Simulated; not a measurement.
# InP (honeycomb monolayer): band gap by G0W0 on PBEsol

How far does one-shot GW move the PBEsol gap of InP (honeycomb monolayer)?

Method: PBEsol, then G0W0 on it, plane waves, PAW.

### 1. The structure

The cell holds 2 atoms: 1 In and 1 P. Its edges and angles: a = 4.172 Å, b = 4.172 Å, c = 24.200 Å, α = 90.0°, β = 90.0°, γ = 120.0°. Vacuum lies along c.

The structure was relaxed with PBEsol. The runs that relaxed it are not among those shown. The Coulomb interaction is cut off across the vacuum.

The logs state that the PAW files were generated under PBE.

### 2. The PBEsol band structure

Levels along a band path and on the mesh show where this functional puts the band edges.

This step: DFT, PBEsol, plane waves, PAW; PAW set soft_1.

Contents of input.yaml:

```yaml
crystal:
  lattice:
    - [4.1722798442, 0.0, 0.0]
    - [-2.0861399221, 3.6133003367, 0.0]
    - [0.0, 0.0, 24.2]
  atoms:
    - { symbol: In, position: [0.3333333333, 0.6666666667, 0.4901038385] }
    - { symbol: P, position: [0.6666666667, 0.3333333333, 0.5098961615] }
  periodic: [true, true, false]
kpoints:
  mp_grid: { grid: [6, 6, 1] }
  band_path:
    path:
      - [0, 0, 0]
      - [0.5, 0, 0]
      - [0.3333333333333, 0.3333333333333, 0]
      - [0, 0, 0]
    npoints: 10
hamiltonian:
  xc: pbesol
  pseudopotentials: { kind: paw, paw: { folder: soft_1 }, xc_functional: pbe }
scf:
  occupations: { method: fermi_dirac, width: 0.02 }
  n_extra_bands: 4
output:
  eigenvalues: true
  write_density: true
  write_potential: true
  elf: true
  volumetric_format: npy
```

Run with:

```sh
$ dft run input.yaml --threads 8 --pin off --max-ram 17510MiB --backend cpu --events-out ev --progress --plain --runs-dir out
```

Numbers of over 12 decimals in the logs are rounded to 6 here.

What it wrote:

```text
scf.n_extra_bands = 4 over 9 filled bands (N_el = 18.0): the run solves 13 bands
Engine: dft, aarch64-unknown-linux-gnu
Pseudopotentials: kind: paw
Pseudopotential: In, paw, valence charge 13, recommended cutoff 420 eV (normal), soft_1/In.paw
Pseudopotential: P, paw, valence charge 5, recommended cutoff 420 eV (normal), soft_1/P.paw
Functional definition: PBEsol
  exchange = pbesol_x
  correlation = pbesol_c
Crystal: 2 atoms, lattice volume = 364.832 Å³
Basis set: ecut = 420 eV, 7035 PW (Γ)
Bands: 13, of which v1, the nominal top of the filled ones, is band 9 counted from 1 (8 counted from 0)
Symmetry: 6 space group operations
Space group: P3m1 (ITA 156), of the structure as read, at distance tolerance 7.1e-5 Å
k-points: 7 of 36 (time reversal used)
Non-local potential: In, projectors of the file, l = 0: 2, l = 1: 2, l = 2: 2, l = 3: 1
Non-local potential: P, projectors of the file, l = 0: 2, l = 1: 2, l = 2: 1
PAW form: soft (Blöchl's): semilocal exchange-correlation on the pseudo side does not see the compensation charge
PAW frozen core: In, regenerated for the run's functional, and the local potential with it (the file was generated under x = pbe(κ = 0.804, μ = 0.219515), c = pbe(β = 0.066725))
PAW frozen core: P, regenerated for the run's functional, and the local potential with it (the file was generated under x = pbe(κ = 0.804, μ = 0.219515), c = pbe(β = 0.066725))
PAW one-centre angular grid: In, 590 points (default); XC on 64 Gauss nodes
PAW one-centre angular grid: P, 110 points (default); XC on 64 Gauss nodes
Initial density: superposition of atomic densities (neutral atoms: chi_scale 0, normalization atom)
Initial wavefunctions: pseudopotential atomic-orbital guess
Functional: x = pbesol(κ = 0.804, μ = 0.123457), c = pbesol(β = 0.046)
SCF iter   1: F=—  HF=-6265.535654 eV  |F-HF|=—  |Δ(HF+E_count)|=         —  Δρ=1.60e-2  dr2=2.36e0  ethr=3.10e-3  ⟨swp⟩=12.6  Hψ=956  notcnv=0
preconditioner: auto → none  [insulator: Δε(μ)=1.606 eV  Ē_g=13.724 eV  σ=0.020 eV  W_gap=1.00  n_scr=12 (ndim 8)  ℏωp=8.2 eV  f_vac=0.767  D(μ)=0.00/eV (n_scr^D=0)  ε∞_Penn≈1.4]
SCF iter   2: F=—  HF=-6265.246852 eV  |F-HF|=—  |Δ(HF+E_count)|=   2.89e-1  Δρ=1.08e-2  dr2=1.92e0  ethr=3.10e-3  ⟨swp⟩=4.4  Hψ=306  notcnv=0
SCF iter   3: F=—  HF=-6264.939244 eV  |F-HF|=—  |Δ(HF+E_count)|=   3.08e-1  Δρ=4.89e-3  dr2=2.42e-1  ethr=3.10e-3  ⟨swp⟩=5.0  Hψ=389  notcnv=0
SCF iter   4: F=—  HF=-6264.895249 eV  |F-HF|=—  |Δ(HF+E_count)|=   4.40e-2  Δρ=2.42e-3  dr2=2.13e-2  ethr=1.34e-3  ⟨swp⟩=4.1  Hψ=247  notcnv=0
SCF iter   5: F=—  HF=-6264.894002 eV  |F-HF|=—  |Δ(HF+E_count)|=   1.25e-3  Δρ=4.83e-4  dr2=2.24e-3  ethr=1.18e-4  ⟨swp⟩=4.6  Hψ=244  notcnv=0
SCF iter   6: F=—  HF=-6264.893622 eV  |F-HF|=—  |Δ(HF+E_count)|=   3.80e-4  Δρ=1.14e-4  dr2=1.24e-4  ethr=1.24e-5  ⟨swp⟩=3.3  Hψ=202  notcnv=0
SCF iter   7: F=—  HF=-6264.893606 eV  |F-HF|=—  |Δ(HF+E_count)|=   1.60e-5  Δρ=2.30e-5  dr2=1.97e-6  ethr=6.90e-7  ⟨swp⟩=2.7  Hψ=163  notcnv=0
SCF iter   8: F=—  HF=-6264.893569 eV  |F-HF|=—  |Δ(HF+E_count)|=   3.73e-5  Δρ=6.97e-6  dr2=5.55e-7  ethr=1.09e-8  ⟨swp⟩=3.3  Hψ=198  notcnv=0
SCF iter   9: F=-6264.893569 eV  HF=-6264.893569 eV  |F-HF|=7.95e-10  |Δ(HF+E_count)|=  8.77e-10  Δρ=9.20e-7  dr2=3.56e-9  ethr=5.56e-10  ⟨swp⟩=4.9  Hψ=493  notcnv=0
SCF 1 converged in 9 iterations: F = -6264.893569 eV  dr2 = 3.56e-9
  greatest PAW one-centre occupation: 0.982 electrons in one spin orbital (limit 2), on the In atom at site 0 (counted from 0), in its partial waves of l = 2
NSCF: frozen V_eff on 31 k-points
WARN: The output density's exchange-correlation potential varies sharply where the density is thin. Do not read a vacuum level from v_tot or v_xc, or from such a field of the output density. On a cell that repeats whose density bears no net charge and no dipole along the vacuum's axis use v_es (v_loc + v_h of the components); under efield.dipole_correction with no amplitude use v_es + v_field, which holds any externa [...]
SCF converged after 9 iterations
Free energy (F): -6264.893569 eV
Harris-Foulkes:  -6264.893569 eV  (|F-HF|=7.95e-10)
Internal energy: -6264.893569 eV  (E = F + TS)
E sigma→0 (E₀):  -6264.893569 eV
Fermi energy:    -4.627594 eV
--- Per-component energies (eV) ---
  E_band       = -264.663217
  E_kinetic    = 285.664912
  E_local      = -11742.806852  (includes V_loc(G=0)·N_el)
  E_nonlocal   = 361.031751
  E_hartree    = 5632.397502
  E_xc         = -212.414092
  E_vxc        = -148.708340  (∫ρ·V_xc dr)
  E_paw        = -4681.011111  (= ΣΔE_a)
  E_vpaw       = -284.639956  (= ΣTr[D̂ρ^β])
  E_aug_tail   = 0.000141  (compensation charges beyond the density's cutoff)
  E_ewald      = 4091.962180
  E_core_change = 0.282000  (= ΣΔE_core)
  E_smearing   = -0.000000  (= −TS)
  E_closure    = -0.000000  (closes the sum)
  Σ components = -6264.893569   (vs F -6264.893569, Δ=0.00e0)
--- Band table (eV; the first three rows and the last of 7) ---
  k-point 0: bands = [... 5 lower, -15.4009, -7.2229, -5.3932, -5.3932, -4.0526, -1.5553, -0.2637, -0.2637]
  k-point 1: bands = [... 5 lower, -15.1602, -7.5928, -6.5908, -5.8272, -2.8586, -1.4208 (-1.4208°), -0.3539, 0.1051]
  k-point 2: bands = [... 5 lower, -14.5214, -9.5119, -6.4929, -6.0888, -2.8295, -1.9914, 0.2258, 1.0240]
  k-point 6: bands = [... 5 lower, -13.7726, -10.4893, -8.2214, -5.2164, -3.0544, 0.2111, 0.2982, 1.7178]
  ° read free of the cell's end (the report's vacuum.weakly_bound_levels)
```

Elapsed: 1.9 s, on 8 threads of Arm Neoverse V1, shared host; peak memory 0.59 GiB.

Numbers from this step:

```yaml
filled_bands: 9
gap: 1.164 eV
valence_top_at: K
conduction_bottom_at: Γ
least_direct_gap: 1.341 eV
cell_height: 24.2 Å
thickness_between_outer_atoms: 0.4790 Å
ionisation_potential_top_face: 5.688 eV
electron_affinity_top_face: 4.524 eV
```

Over mesh and path the gap is 1.164 eV, from k = (0.333, 0.333, 0.000) to k = Γ. The least direct gap found is 1.341 eV, at k = Γ. The program's warnings for this run: xc potential rough in thin density.

Electronic bands along the path, in eV, zero at the top of the highest nominally filled band:

| point | band 6 | band 7 | band 8 | band 9 | band 10 | band 11 | band 12 | band 13 |
| --- | --- | --- | --- | --- | --- | --- | --- | --- |
| Γ | -10.18 | -2.01 | -0.18 | -0.18 | 1.16 | 3.66 | 4.95 | 4.95 |
| halfway | -9.66 | -3.34 | -1.22 | -0.97 | 2.52 | 3.59 | 5.20 | 5.66 |
| M | -8.82 | -5.29 | -1.55 | -0.37 | 2.04 | 2.75 | 6.24 | 6.94 |
| halfway | -8.71 | -5.25 | -2.39 | -0.19 | 2.20 | 3.92 | 6.03 | 6.85 |
| K | -8.56 | -5.27 | -3.00 | 0.00 | 2.16 | 5.43 | 5.51 | 6.93 |
| halfway | -9.50 | -3.69 | -1.52 | -1.03 | 2.91 | 4.17 | 4.72 | 5.56 |
| Γ | -10.18 | -2.01 | -0.18 | -0.18 | 1.16 | 3.66 | 4.95 | 4.95 |

The electronic bands as a text plot (rows in eV, shown from -8.0 to 5.0 only):

```
    4.7 |+++++++                     +         +++  +++++++++++++
    4.1 |                          ++             +++++++++
    3.6 |+++++++++++++            +                        ++++++
    3.1 |             ++++     +++                  +++++
    2.5 |     ++++++++++  +++++              +++++++     ++
    2.0 |   ++          +++++++++++++++++++++              ++
    1.4 | ++                                                 +++
    0.9 |+                                                      +
    0.4 |
   -0.2 |*****            *********************            ******
   -0.7 | **  ******  ****                     *****     **  ***
   -1.3 |   **************                          *********
   -1.8 |*****            ********                ****     ******
   -2.3 |     **                  ***          ***       **
   -2.9 |       **                   **********       ***
   -3.4 |         **
   -4.0 |           **                              **
   -4.5 |             **                       *****
   -5.0 |               ***********************
   -5.6 |
   -6.1 |
   -6.7 |
   -7.2 |
   -7.7 |
         Γ                   M           K                      Γ
```

ELF in the ca plane at fractional y = 0.333, with atoms of P within 0.2 Å of it. It is the smooth field of the valence electrons, not physical close to the nuclei.

Ten even steps from '0' (0.00) to '9' (0.90), each cell a mean:
```
00000000000000001245678887642100000000000000
00000000000000012356888899875310000000000000
00000000000000012457872279986420000000000000
00000000000000012467860059997421000000000000
00000000000000012457874379986420000000000000
00000000000000001346788899875210000000000000
00000000000000001234567777542100000000000000
00000000000000001123334443210000000000000000
00000000000000000122222221000000000000000000
00000000000000000122222221000000000000000000
00000000000000001223344443210000000000000000
```
Columns run along c (16.0 Å, from fractional 0.17 to 0.83 of the cell), rows up along a (4.2 Å). Atoms in or near the plane, at fractional coordinates: P at (0.51, 0.67).

Valence density in the ca plane at fractional y = 0.333, with atoms of P within 0.2 Å of it. It is the smooth field of the valence electrons, not physical close to the nuclei.

Ten even steps from '0' (0.00 e/Å³) to '9' (0.65 e/Å³), each cell a mean:
```
00000000000000000001246542100000000000000000
00000000000000000001479985200000000000000000
00000000000000000002597697310000000000000000
00000000000000000002694288310000000000000000
00000000000000000002598797310000000000000000
00000000000000000001369974100000000000000000
00000000000000000001245532100000000000000000
00000000000000000001233211000000000000000000
00000000000000000001233210000000000000000000
00000000000000000001233210000000000000000000
00000000000000000001233321000000000000000000
```
Columns run along c (16.0 Å, from fractional 0.17 to 0.83 of the cell), rows up along a (4.2 Å). Atoms in or near the plane, at fractional coordinates: P at (0.51, 0.67).

### 3. One-shot GW

G0W0 replaces the xc potential by a self-energy built once from the orbitals of the start. Levels are corrected in the window of bands that the input names, at points of the mesh.

This step: G0W0 on PBEsol, plane waves, PAW; PAW set soft_1.

input.yaml, the sections that differ from step 2:

```yaml
kpoints:
  mp_grid: { grid: [6, 6, 1] }
scf:
  occupations: { method: fixed }
  convergence: { dr2_threshold: 1.0e-10 }
gw:
  n_empty_bands: 707
  ecut_chi: 90.0
  qp_bands: [v2, c2]
  qp_kpoints: band_edges
  screening: { model: contour_deformation }
# crystal, hamiltonian: as in step 2
# output: removed
```

What it wrote:

```text
[...]
Crystal: 2 atoms, lattice volume = 364.832 Å³
Basis set: ecut = 420 eV, 7035 PW (Γ)
Bands: 13, of which v1, the nominal top of the filled ones, is band 9 counted from 1 (8 counted from 0)
Symmetry: 6 space group operations
[...]
k-points: 7 of 36 (time reversal used)
[...]
SCF iter   1: F=—  HF=-6265.534803 eV  |F-HF|=—  |Δ(HF+E_count)|=         —  Δρ=1.58e-2  dr2=2.31e0  ethr=3.10e-3  ⟨swp⟩=7.6  Hψ=645  notcnv=0  defer=14
[...]
SCF iter  11: F=-6264.893569 eV  HF=-6264.893569 eV  |F-HF|=1.27e-11  |Δ(HF+E_count)|=  4.03e-10  Δρ=7.30e-8  dr2=3.24e-11  ethr=1.00e-12  ⟨swp⟩=12.9  Hψ=791  notcnv=0
SCF 1 converged in 11 iterations: F = -6264.893569 eV  dr2 = 3.24e-11
[...]
NSCF: frozen V_eff on 7 k-points
G₀W₀ screening: q 1/7
[... further progress lines ...]
SCF converged after 11 iterations
Free energy (F): -6264.893569 eV
[...]
Internal energy: -6264.893569 eV  (E = F + TS)
E sigma→0 (E₀):  -6264.893569 eV
Fermi energy:    -5.216368 eV
[...]
--- Band table (eV; the first three rows and the last of 7) ---
  k-point 0: bands = [... 5 lower, -15.4008, -7.2228, -5.3931, -5.3931, -4.0526, -1.5553, -0.2636, -0.2636]
  k-point 1: bands = [... 5 lower, -15.1601, -7.5927, -6.5907, -5.8272, -2.8585, -1.4207 (-1.4208°), -0.3539, 0.1051]
  k-point 2: bands = [... 5 lower, -14.5213, -9.5118, -6.4928, -6.0888, -2.8295, -1.9914, 0.2258, 1.0240]
  k-point 6: bands = [... 5 lower, -13.7726, -10.4893, -8.2214, -5.2164, -3.0543, 0.2111, 0.2982, 1.7178]
  ° read free of the cell's end (the report's vacuum.weakly_bound_levels)
--- G₀W₀: contour deformation, 7 samples at zero and on the imaginary axis and 3 off it, 36 q-points, 707 empty bands' worth ---
  eigenvalues of the whole cell's RPA ε∞ on this k-mesh (on a slab, of 1 + 4πα/V) = 1.1199, 3.7374, 3.7374; static W/v taken at q = 0 is 0.504688
  gw.qp_kpoints: band_edges: 6 of 7 stored k-points solved, in 1 pass; an edge of the gap read off the rows below is read off those points alone
    valence top: of the k-points left out ik 4 came nearest to being solved in a further pass, in band 9 (counted from 1, as in the quasiparticle table): it holds the edge there only if its correction is more favourable than any solved in that band by at least 0.993 eV; those differ by 0.061 eV
    conduction bottom: of the k-points left out ik 4 came nearest to being solved in a further pass, in band 10 (counted from 1, as in the quasiparticle table): it holds the edge there only if its correction is more favourable than any solved in that band by at least 1.622 eV; those differ by 0.124 eV
    ik  band        ε_KS         Σx   Σc(E_QP)       V_xc       Z   E_QP_lin       E_QP  E_QP is
     0     8     -5.3931   -16.7443     1.1786   -15.0061  0.6886    -5.9761    -5.9526  root
     0     9     -5.3931   -16.7443     1.1786   -15.0061  0.6886    -5.9761    -5.9526  root
     0    10     -4.0526    -9.6930    -3.3135   -13.5024  0.7068    -3.5400    -3.5567  root
     0    11     -1.5553    -3.3403    -2.5190    -6.0583  0.7438    -1.3536    -1.3562  root
     1     8     -6.5907   -13.9718     1.8988   -11.4626  0.6377    -7.2300    -7.2012  root
     1     9     -5.8272   -16.3734     1.3213   -14.4816  0.6834    -6.4229    -6.3978  root
     1    10     -2.8585    -8.9551    -3.4505   -12.8644  0.6936    -2.3834    -2.3996  root
     1    11     -1.4207    -4.6689    -3.0482    -8.0157  0.7019    -1.1219    -1.1222  root
     2     8     -6.4928   -16.0195     1.6099   -13.8247  0.6736    -7.1077    -7.0778  root
     2     9     -6.0888   -13.5657     1.7212   -11.2245  0.6502    -6.7462    -6.7088  root
     2    10     -2.8295    -8.2024    -3.5389   -12.2077  0.6941    -2.3468    -2.3631  root
     2    11     -1.9914    -5.9494    -3.4660    -9.7848  0.6969    -1.6129    -1.6220  root
     3     8     -6.7676   -15.9000     1.7355   -13.5771  0.6684    -7.3868    -7.3549  root
     3     9     -5.5816   -13.9866     1.4856   -11.8952  0.6597    -6.2183    -6.1873  root
     3    10     -3.1772    -7.5954    -3.2850   -11.2880  0.6984    -2.7580    -2.7695  root
     3    11     -2.4708    -6.3229    -3.4816   -10.2130  0.7118    -2.0503    -2.0623  root
     5     8     -7.5084   -15.3453     1.9903   -12.7846  0.6465    -8.1117    -8.0788  root
     5     9     -5.5602   -13.9061     1.4797   -11.8159  0.6603    -6.2023    -6.1707  root
     5    10     -2.8490    -6.8669    -3.3052   -10.5492  0.6929    -2.4620    -2.4718  root
     5    11     -1.2472    -7.4419    -3.9850   -11.8927  0.6993    -0.7528    -0.7813  root
     6     8     -8.2214   -15.0138     2.3766   -12.0822  0.6239    -8.8043    -8.7764  root
     6     9     -5.2164   -14.3311     1.3855   -12.3449  0.6629    -5.8466    -5.8170  root
     6    10     -3.0543    -6.3779    -3.3007   -10.0509  0.6999    -2.6725    -2.6821  root
     6    11      0.2111    -3.7259    -3.4172    -7.3907  0.7325     0.4674     0.4587  root
```

Wall time 5.5 min (8 threads); peak memory 14 GiB.

Numbers from this step:

| Property | Result |
| --- | --- |
| bands summed | 716 |
| plane waves in the screening matrix | 739 |
| q-points in the mesh | 36 |
| G0W0 gap over the corrected points | 2.260 eV |
| k of the valence top | 0.3333, 0.3333, 0 |
| k of the conduction bottom | 0, 0, 0 |
| starting gap on the mesh | 1.164 eV |
| Z at the valence top | 0.6629 |
| Z at the conduction bottom | 0.7068 |
| least direct G0W0 gap over the corrected points | 2.396 eV |

Over 6 of 7 irreducible mesh points the G0W0 gap is 2.260 eV, from k = (0.333, 0.333, 0.000) to k = Γ. The PBEsol gap of this run on the mesh is 1.164 eV. The two states that bound the G0W0 gap lie that far apart at the start, so the correction of the gap is 2.260 − 1.164 = +1.096 eV.

Labels follow the order of the start: v1 is the top filled band, c1 the lowest empty one; levels that stay degenerate share a row, the window can cut a multiplet, doubted levels are not marked in this list, bands outside the window were not corrected, and the list may be a part of the corrected levels. Levels before and after the correction, in eV, zero at the valence-band top of each column:

|  | conduction bottom | valence top |
| --- | --- | --- |
| Kohn-Sham | 1.16 | 0.00 |
| G0W0 | 2.26 | 0.00 |

|  | level | occupation | energy (eV) |
| --- | --- | --- | --- |
| Kohn-Sham | Γ v2-v1 | 2 | -0.177 |
| Kohn-Sham | Γ c1 | 0 | 1.164 |
| Kohn-Sham | Γ c2 | 0 | 3.661 |
| Kohn-Sham | (0.333 0.333 0) v2 | 2 | -3.005 |
| Kohn-Sham | (0.333 0.333 0) v1 | 2 | 0.000 |
| Kohn-Sham | (0.333 0.333 0) c1 | 0 | 2.162 |
| Kohn-Sham | (0.333 0.333 0) c2 | 0 | 5.427 |
| G0W0 | Γ v2-v1 | 2 | -0.136 |
| G0W0 | Γ c1 | 0 | 2.260 |
| G0W0 | Γ c2 | 0 | 4.461 |
| G0W0 | (0.333 0.333 0) v2 | 2 | -2.959 |
| G0W0 | (0.333 0.333 0) v1 | 2 | 0.000 |
| G0W0 | (0.333 0.333 0) c1 | 0 | 3.135 |
| G0W0 | (0.333 0.333 0) c2 | 0 | 6.276 |

The parts of the quasiparticle energy for the two states that bound the G0W0 gap, in eV on the run's own scale (QP = start + Σx + Σc − Vxc, with Σc at the quasiparticle energy):

| edge | k | band | start | Σx | Σc | Vxc | Z | QP |
| --- | --- | --- | --- | --- | --- | --- | --- | --- |
| valence top | (0.333, 0.333, 0.000) | 9 | −5.216 | −14.331 | 1.385 | −12.345 | 0.663 | −5.817 |
| conduction bottom | Γ | 10 | −4.053 | −9.693 | −3.313 | −13.502 | 0.707 | −3.557 |

[end of part 1 of 2]

[Paths, hosts, dates, memory and timing lines, banners, echoed tables and standing remarks are left out of the program output.]

[Logs are printed without paths, hosts, clocks, repeated set-up lines and the standing remarks that a program may print on its own settings, such as how far it seeks lower states.]

[Runs of the session that timed out or met a known fault of the program may be left out.]

[Cells called generated may have been cut or substituted from an entry of the Crystallography Open Database or the Materials Project.]

[Hosts, paths, dates, database ids (printed as entryN), source tags and the programs' standing remarks are cut or masked in the printed files.]
